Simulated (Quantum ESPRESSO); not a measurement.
# Carriers in AlGa7N8 (alloy, x = 0.875, one random ordering in a cell of 16 atoms, cell built by hand), part 6 of 7

Wanted: the gap, valleys, effective masses and constant-relaxation-time transport of AlGa7N8 (alloy, x = 0.875, one random ordering in a cell of 16 atoms, cell built by hand).

Quantum ESPRESSO 7.5; DFT PBEsol, scalar-relativistic, plane waves, GBRV ultrasoft pseudopotentials.

So far, gap on the ground-state mesh (eV): step 2 (a first look on a coarse mesh) 1.96; step 3 (relaxation) 1.98. The relaxed cell has a = 8.963 Å (conventional setting).

The structure was built from a prototype and need not be the compound's stable phase.

### Step 7. Effective masses

The curvature is taken from levels at small steps around each extremum, in 13 directions and at two step lengths.

Input file bands.in:

```
 &control
  verbosity = 'high'
    calculation='bands',
    prefix='x',
    outdir='./tmp',
    pseudo_dir='./pseudo',
 /
 &system
  nbnd = 110
    ibrav=0,
    nat=16,
    ntyp=3,
    ecutwfc=45.0,
    ecutrho=270.0,
    occupations='fixed',
 /
 &electrons
  diago_full_acc = .true.
  diago_thr_init = 1.0d-9
    conv_thr=1.0d-12,
    mixing_beta=0.7,
    electron_maxstep=100,
 /
ATOMIC_SPECIES
 Ga     69.7230  Ga.upf
 Al     26.9815  Al.upf
 N      14.0070  N.upf
CELL_PARAMETERS angstrom
     0.000000000    4.481413492    4.481413492
     4.481413492    0.000000000    4.481413492
     4.481413492    4.481413492    0.000000000
ATOMIC_POSITIONS crystal
 Ga     0.000000000   0.000000000   0.000000000
 Ga     0.000278714   0.499721286   0.000278714
 Ga     0.499721286   0.499721286   0.000278714
 Ga     0.499721286   0.000278714   0.000278714
 Ga     0.000278714   0.499721286   0.499721286
 Ga     0.000278714   0.000278714   0.499721286
 Ga     0.499721286   0.000278714   0.499721286
 Al     0.500000000   0.500000000   0.500000000
 N      0.875032459   0.374902624   0.875032459
 N      0.875032459   0.875032459   0.875032459
 N      0.374902624   0.875032459   0.875032459
 N      0.377493671   0.377493671   0.867518986
 N      0.875032459   0.875032459   0.374902624
 N      0.867518986   0.377493671   0.377493671
 N      0.377493671   0.377493671   0.377493671
 N      0.377493671   0.867518986   0.377493671
K_POINTS crystal
 106
   0.000000000  0.000000000  0.000000000 1
   0.000000000  0.005705913  0.005705913 1
   0.005705913  0.000000000  0.005705913 1
   0.005705913  0.005705913  0.000000000 1
   0.004034690  0.004034690  0.008069379 1
  -0.004034690  0.004034690  0.000000000 1
   0.004034690  0.008069379  0.004034690 1
  -0.004034690  0.000000000  0.004034690 1
      [... 98 more points cut here ...]
```

Launch:

```sh
$ OMP_NUM_THREADS=1 mpirun -n 4 pw.x -nk 4 -in bands.in > bands.out
```

The program printed:

```text
[banner, memory and clock lines left out]
Program PWSCF v.7.5

     Atomic positions and unit cell read from directory:
     ./tmp/x.save/

     Message from routine setup:
     using ibrav=0 with symmetry is DISCOURAGED, use correct ibrav instead

     G-vector sticks info

     bravais-lattice index     =            0
     lattice parameter (alat)  =      11.9765  a.u.
     unit-cell volume          =    1214.7073 (a.u.)^3
     number of atoms/cell      =           16
     number of atomic types    =            3
     number of electrons       =       176.00
     number of Kohn-Sham states=          110
     kinetic-energy cutoff     =      45.0000  Ry
     charge density cutoff     =     270.0000  Ry
     Exchange-correlation= SLA  PW   PSX  PSC
                           (   1   4  10   8   0   0   0)

     celldm(1)=  11.976471  celldm(2)=   0.000000  celldm(3)=   0.000000
     celldm(4)=   0.000000  celldm(5)=   0.000000  celldm(6)=   0.000000

     crystal axes: (cart. coord. in units of alat)
               a(1) = (   0.000000   0.707107   0.707107 )
               a(2) = (   0.707107   0.000000   0.707107 )
               a(3) = (   0.707107   0.707107   0.000000 )

     reciprocal axes: (cart. coord. in units 2 pi/alat)
               b(1) = ( -0.707107  0.707107  0.707107 )
               b(2) = (  0.707107 -0.707107  0.707107 )
               b(3) = (  0.707107  0.707107 -0.707107 )

     PseudoPot. # 1 for Ga read from file:
     ./pseudo/Ga.upf
     Pseudo is Ultrasoft + core correction, Zval = 19.0
     Using radial grid of  871 points,  6 beta functions with:
                l(1) =   0
                l(2) =   0
                l(3) =   1
                l(4) =   1
                l(5) =   2
                l(6) =   2
     Q(r) pseudized with  8 coefficients,  rinner =    1.250   1.250   1.250
                                                       1.250   1.250

     PseudoPot. # 2 for Al read from file:
     ./pseudo/Al.upf
     Pseudo is Ultrasoft + core correction, Zval =  3.0
     Using radial grid of  893 points,  3 beta functions with:
                l(1) =   0
                l(2) =   1
                l(3) =   2
     Q(r) pseudized with  8 coefficients,  rinner =    0.900   0.900   0.900
                                                       0.900   0.900

     PseudoPot. # 3 for N  read from file:
     ./pseudo/N.upf
     Pseudo is Ultrasoft + core correction, Zval =  5.0
     Using radial grid of  729 points,  4 beta functions with:
                l(1) =   0
                l(2) =   0
                l(3) =   1
                l(4) =   1
     Q(r) pseudized with  8 coefficients,  rinner =    0.900   0.900   0.900

     atomic species   valence    mass     pseudopotential
     Ga               19.00    69.72300     Ga( 1.00)
     Al                3.00    26.98150     Al( 1.00)
     N                 5.00    14.00700     N ( 1.00)

     24 Sym. Ops. (no inversion) found

   Cartesian axes

     site n.     atom                  positions (alat units)
         1        Ga     tau(   1) = (   0.0000000   0.0000000   0.0000000  )
         2        Ga     tau(   2) = (   0.3535534   0.0003942   0.3535534  )
         3        Ga     tau(   3) = (   0.3535534   0.3535534   0.7067126  )
         4        Ga     tau(   4) = (   0.0003942   0.3535534   0.3535534  )
         5        Ga     tau(   5) = (   0.7067126   0.3535534   0.3535534  )
         6        Ga     tau(   6) = (   0.3535534   0.3535534   0.0003942  )
         7        Ga     tau(   7) = (   0.3535534   0.7067126   0.3535534  )
         8        Al     tau(   8) = (   0.7071068   0.7071068   0.7071068  )
         9        N      tau(   9) = (   0.8838376   1.2374828   0.8838376  )
        10        N      tau(  10) = (   1.2374828   1.2374828   1.2374828  )
        11        N      tau(  11) = (   1.2374828   0.8838376   0.8838376  )
        12        N      tau(  12) = (   0.8803569   0.8803569   0.5338567  )
        13        N      tau(  13) = (   0.8838376   0.8838376   1.2374828  )
        14        N      tau(  14) = (   0.5338567   0.8803569   0.8803569  )
        15        N      tau(  15) = (   0.5338567   0.5338567   0.5338567  )
        16        N      tau(  16) = (   0.8803569   0.5338567   0.8803569  )

   Crystallographic axes

     site n.     atom                  positions (cryst. coord.)
         1        Ga     tau(   1) = (  0.0000000  0.0000000  0.0000000  )
         2        Ga     tau(   2) = (  0.0002787  0.4997213  0.0002787  )
         3        Ga     tau(   3) = (  0.4997213  0.4997213  0.0002787  )
         4        Ga     tau(   4) = (  0.4997213  0.0002787  0.0002787  )
         5        Ga     tau(   5) = (  0.0002787  0.4997213  0.4997213  )
         6        Ga     tau(   6) = (  0.0002787  0.0002787  0.4997213  )
         7        Ga     tau(   7) = (  0.4997213  0.0002787  0.4997213  )
         8        Al     tau(   8) = (  0.5000000  0.5000000  0.5000000  )
         9        N      tau(   9) = (  0.8750325  0.3749026  0.8750325  )
        10        N      tau(  10) = (  0.8750325  0.8750325  0.8750325  )
        11        N      tau(  11) = (  0.3749026  0.8750325  0.8750325  )
        12        N      tau(  12) = (  0.3774937  0.3774937  0.8675190  )
        13        N      tau(  13) = (  0.8750325  0.8750325  0.3749026  )
        14        N      tau(  14) = (  0.8675190  0.3774937  0.3774937  )
        15        N      tau(  15) = (  0.3774937  0.3774937  0.3774937  )
        16        N      tau(  16) = (  0.3774937  0.8675190  0.3774937  )

     number of k points=   106
                       cart. coord. in units 2pi/alat
        k(    1) = (   0.0000000   0.0000000   0.0000000), wk =   0.0188679
        k(    2) = (   0.0080694   0.0000000  -0.0000000), wk =   0.0188679
        k(    3) = (   0.0000000   0.0080694  -0.0000000), wk =   0.0188679
        k(    4) = (  -0.0000000   0.0000000   0.0080694), wk =   0.0188679
        k(    5) = (   0.0057059   0.0057059   0.0000000), wk =   0.0188679
        k(    6) = (   0.0057059  -0.0057059  -0.0000000), wk =   0.0188679
        [...]

                       cryst. coord.
        k(    1) = (   0.0000000   0.0000000   0.0000000), wk =   0.0188679
        k(    2) = (   0.0000000   0.0057059   0.0057059), wk =   0.0188679
        k(    3) = (   0.0057059   0.0000000   0.0057059), wk =   0.0188679
        k(    4) = (   0.0057059   0.0057059   0.0000000), wk =   0.0188679
        k(    5) = (   0.0040347   0.0040347   0.0080694), wk =   0.0188679
        k(    6) = (  -0.0040347   0.0040347  -0.0000000), wk =   0.0188679
        [...]

     Dense  grid:    90945 G-vectors     FFT dimensions: (  64,  64,  64)

     Smooth grid:    49757 G-vectors     FFT dimensions: (  54,  54,  54)

     Dynamical RAM for                 wfc:      10.39 MB

     Dynamical RAM for     wfc (w. buffer):      10.39 MB

     Dynamical RAM for           str. fact:       4.16 MB

     Dynamical RAM for           local pot:       0.00 MB

     Dynamical RAM for          nlocal pot:      18.80 MB

     Dynamical RAM for                qrad:       3.96 MB

     Dynamical RAM for          rho,v,vnew:      10.16 MB

     Dynamical RAM for           G-vectors:       5.58 MB

     Dynamical RAM for          h,s,v(r/c):       2.22 MB

     Dynamical RAM for          <psi|beta>:       0.33 MB

     Dynamical RAM for                 psi:      20.79 MB

     Dynamical RAM for                hpsi:      20.79 MB

     Dynamical RAM for                spsi:      20.79 MB

     Dynamical RAM for      wfcinit/wfcrot:      21.06 MB

     Dynamical RAM for           addusdens:      68.34 MB

     The potential is recalculated from file :
     ./tmp/x.save/charge-density

     Starting wfcs are  120 randomized atomic wfcs

     Band Structure Calculation
     Davidson diagonalization with overlap

     Computing kpt #:     1  of    27 on this pool

     Computing kpt #:     2  of    27 on this pool

     Computing kpt #:     3  of    27 on this pool

     Computing kpt #:     4  of    27 on this pool

     Computing kpt #:     5  of    27 on this pool

     Computing kpt #:     6  of    27 on this pool

     Computing kpt #:     7  of    27 on this pool

     Computing kpt #:     8  of    27 on this pool

     Computing kpt #:     9  of    27 on this pool

     Computing kpt #:    10  of    27 on this pool

     Computing kpt #:    11  of    27 on this pool

     Computing kpt #:    12  of    27 on this pool

     Computing kpt #:    13  of    27 on this pool

     Computing kpt #:    14  of    27 on this pool

     Computing kpt #:    15  of    27 on this pool

     Computing kpt #:    16  of    27 on this pool

[...]
Computing kpt #:    20  of    27 on this pool

     Computing kpt #:    21  of    27 on this pool

     Computing kpt #:    22  of    27 on this pool

     Computing kpt #:    23  of    27 on this pool

     Computing kpt #:    24  of    27 on this pool

     Computing kpt #:    25  of    27 on this pool

     Computing kpt #:    26  of    27 on this pool

     Computing kpt #:    27  of    27 on this pool

     ethr =  1.00E-09,  avg # of iterations = 36.3

     End of band structure calculation

          k = 0.0000 0.0000 0.0000 (  6183 PWs)   bands (ev):

   -82.0702 -82.0693 -82.0693 -82.0693 -82.0691 -82.0691 -82.0647 -82.0647
   -82.0647 -82.0647 -82.0647 -82.0647 -82.0627 -82.0627 -82.0627 -82.0625
   -82.0625 -82.0625 -82.0188 -82.0188 -82.0188  -5.5274  -4.5557  -4.5405
    -4.5405  -4.5405  -4.2104  -4.2104  -4.2104  -2.9566  -2.9566  -2.9566
    -2.9032  -2.8946  -2.8946  -2.8946  -2.8922  -2.8922  -2.8112  -2.8112
    -2.7813  -2.7813  -2.7813  -2.6679  -2.6679  -2.6679  -2.6351  -2.6351
    -2.6095  -2.6095  -2.6095  -2.6014  -2.6014  -2.6014  -2.5693  -2.5597
    -2.5597  -1.5907  -1.5907  -1.5907  -1.3264  -1.0250  -1.0250  -1.0250
     3.2613   3.2613   3.2613   3.4675   4.1719   4.1719   4.6548   7.6981
     7.6981   7.6981   7.7006   7.7006   7.7006   9.3083   9.3083   9.3083
     9.4543   9.4543   9.4855   9.4855   9.4855  10.3555  10.3555  10.3555
    12.3391  13.5981  13.5981  13.5981  15.0979  15.0979  15.0979  15.5828
    16.8238  16.8238  17.8749  19.1104  19.1104  19.1104  19.3622  20.4451
    20.4451  20.7573  20.7573  20.7573  20.8227  20.8227

          k = 0.0081 0.0000-0.0000 (  6183 PWs)   bands (ev):

   -82.0702 -82.0693 -82.0693 -82.0693 -82.0691 -82.0691 -82.0647 -82.0647
   -82.0647 -82.0647 -82.0647 -82.0647 -82.0627 -82.0627 -82.0627 -82.0625
   -82.0625 -82.0625 -82.0188 -82.0188 -82.0188  -5.5273  -4.5557  -4.5405
[...]
20.4455  20.7572  20.7575  20.7575  20.8227  20.8227

          k = 0.0000 0.0081-0.0000 (  6183 PWs)   bands (ev):

[...]
20.4455  20.7572  20.7575  20.7575  20.8227  20.8227

          k =-0.0000 0.0000 0.0081 (  6183 PWs)   bands (ev):

[...]
20.4455  20.7572  20.7575  20.7575  20.8227  20.8227

     [... levels at further points cut ...]
          k = 0.0175-0.0175-0.0175 (  6186 PWs)   bands (ev):

[...]
-2.7815  -2.7813  -2.7813  -2.6683  -2.6683  -2.6682  -2.6352  -2.6352
    -2.6100  -2.6097  -2.6097  -2.6017  -2.6017  -2.6014  -2.5695  -2.5599
    -2.5599  -1.5949  -1.5903  -1.5903  -1.3280  -1.0264  -1.0261  -1.0261
     3.2649   3.2649   3.2711   3.4730   4.1757   4.1757   4.6581   7.6913
     7.6923   7.6923   7.7012   7.7012   7.7029   9.2996   9.3062   9.3062
     9.4486   9.4486   9.4813   9.4813   9.4823  10.3327  10.3539  10.3539
    12.3583  13.6066  13.6069  13.6069  15.1003  15.1086  15.1086  15.5897
    16.8297  16.8297  17.8792  19.0968  19.0968  19.1067  19.3507  20.4501
    20.4501  20.7538  20.7606  20.7606  20.8215  20.8215

     XML data file, pseudopotentials, collected wavefunctions
```

Elapsed: 8.1 min, on 4 MPI ranks of Arm Neoverse V1, shared host; peak memory 0.17 GiB; 32 min of CPU time.

Numbers from this step:

| Property | Result |
| --- | --- |
| gap | 1.984 eV |
| least direct gap at the extrema | 1.984 eV |

Principal masses from central differences at 0.008 and 0.03 1/Å; none where several bands meet, where no mass tensor could be fitted or where the gap at the point is too small for a parabola; 0.04 and 0.08 1/Å away from Γ, extrapolated to zero step, since the plane-wave count jumps with k. Band extrema:

| band | point | k1 | k2 | k3 | valleys in the zone | degeneracy | E - E_VBM (eV) | direct gap there (eV) | m1 (m_e) | m2 (m_e) | m3 (m_e) | DOS mass of one valley (m_e) | conductivity mass (m_e) | non-parabolicity (1/eV) |
| --- | --- | --- | --- | --- | --- | --- | --- | --- | --- | --- | --- | --- | --- | --- |
| conduction | Γ | 0 | 0 | 0 | 1 | 1 | 1.984 | 1.984 | 0.177 | 0.177 | 0.177 | 0.177 | 0.177 | - |
| valence | Γ | 0 | 0 | 0 | 1 | 3 | 0 | 1.984 | - | - | - | - | - | - |

Cartesian directions of the cell. Directional masses, by row:

| band | point | branch from the edge | offset from the edge (eV) | m along 100 (m_e) | m along 010 (m_e) | m along 001 (m_e) | m along 110 (m_e) | m along 101 (m_e) | m along 011 (m_e) | m along 111 (m_e) |
| --- | --- | --- | --- | --- | --- | --- | --- | --- | --- | --- |
| conduction | Γ | 1 | 0 | 0.177 | 0.177 | 0.177 | 0.177 | 0.177 | 0.177 | 0.177 |
| valence | Γ | 1 | 0 | 0.94 | 0.94 | 0.94 | 6.66 | 6.66 | 6.66 | 2.2 |
| valence | Γ | 2 | 0 | 0.94 | 0.94 | 0.94 | 0.939 | 0.939 | 0.939 | 2.2 |
| valence | Γ | 3 | 0 | 0.182 | 0.182 | 0.182 | 0.156 | 0.156 | 0.156 | 0.149 |

The band alignment (eV, zero at the valence-band maximum):

|  | energy (eV) |
| --- | --- |
| conduction Γ | 1.98 |
| valence Γ | 0.00 |
| valence Γ | 0.00 |
| valence Γ | 0.00 |

The refined gap is 1.984 eV, within a few meV of the value on the ground-state mesh. The valence top is threefold here, which spin–orbit coupling would split.

(Continued in part 7 of 7.)

[Launcher and loader lines and one remark on files are left out of these logs.]

[Logs are printed without paths, hosts, clocks, repeated set-up lines and the standing remarks that a program may print on its own settings, such as how far it seeks lower states.]

[Hosts, paths, dates, database ids (printed as entryN), source tags and the programs' standing remarks are cut or masked in the printed files.]
